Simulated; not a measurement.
## Ta(100)/ZrC(100) interface (56 atoms): a reference run and its variants

The cell holds 56 atoms: 24 Ta, 16 Zr and 16 C. Its edges and angles: a = 13.619 Å, b = 6.606 Å, c = 11.983 Å, α = 90.0°, β = 90.0°, γ = 104.0°. It derives from Ta and ZrC. Bcc Ta(100), 3 repeat layers, 8 surface cells, strained -0.00 and +0.00 %; rock-salt ZrC(100), 2 layers, 8 cells, -0.57 and -0.57 %; outer planes 3.13 Å apart and 3.19 Å at the second interface of the periodic stack; not relaxed, displaced by a Gaussian of 0.02 Å. Regions: Ta, 24 atoms (24 Ta); ZrC, 32 atoms (16 Zr and 16 C).

Geometry: as built.

Reference run: Kohn-Sham DFT, PBE, PAW (set soft_2), plane waves, cutoff 420 eV, k-mesh 2×3×2, methfessel-paxton smearing of 0.15 eV.

- r.m.s. force component: 0.3098 eV/Å
- pressure: -10 GPa
- spacing of highest filled and lowest empty level: 0.0039 eV
- SCF cycles: 8
- time: 4.3 min on 4 threads of Arm Neoverse V1, shared host

**Question.** The same geometry is run again with each of these changes. How far do the results move, and how long does each run take?
- cutoff 250 eV
- rPW86 exchange with PBE correlation+rVV10
- accuracy high
- Γ point alone

Differences are against the plane-wave reference (Kohn-Sham DFT, PBE, PAW (set soft_2), plane waves), whose r.m.s. force component is 0.310 eV/Å. Energies are set beside the reference only for runs with its functional, potentials and electron count. The program adds a Pulay correction for the finite basis to its stress, so pressure follows the cutoff otherwise than in a code without one. Times are for 4 threads of Arm Neoverse V1, shared host. The reference's time includes ELF and grids, which some other runs skip.

```csv
run,"Δ force, r.m.s. (meV/Å)",share of r.m.s. force (%),Δ energy (meV/atom),Δ pressure (GPa),cycles,time,host memory (GiB)
reference,-,-,-,-,8,4.3 min,6.3
cutoff 250 eV,55.4,17.9,240,0.960,8,2 min,3.6
rPW86 exchange with PBE correlation+rVV10,116,37.5,-,2.53,9,4.2 min,6.5
accuracy high,0.013,0.0042,0,0,11,4.6 min,6.5
Γ point alone,297,96.0,26.6,-1.41,9,17 s,1.4
```

The change to rPW86 exchange with PBE correlation+rVV10 moves the forces by 116 meV/Å r.m.s. (37 %). Among numerical settings the force difference runs from 0.013 meV/Å (accuracy high) to 297 meV/Å (Γ point alone). 

[Logs are printed without paths, hosts, clocks, repeated set-up lines and the standing remarks that a program may print on its own settings, such as how far it seeks lower states.]

[Hosts, paths, dates, database ids (printed as entryN), source tags and the programs' standing remarks are cut or masked in the printed files.]
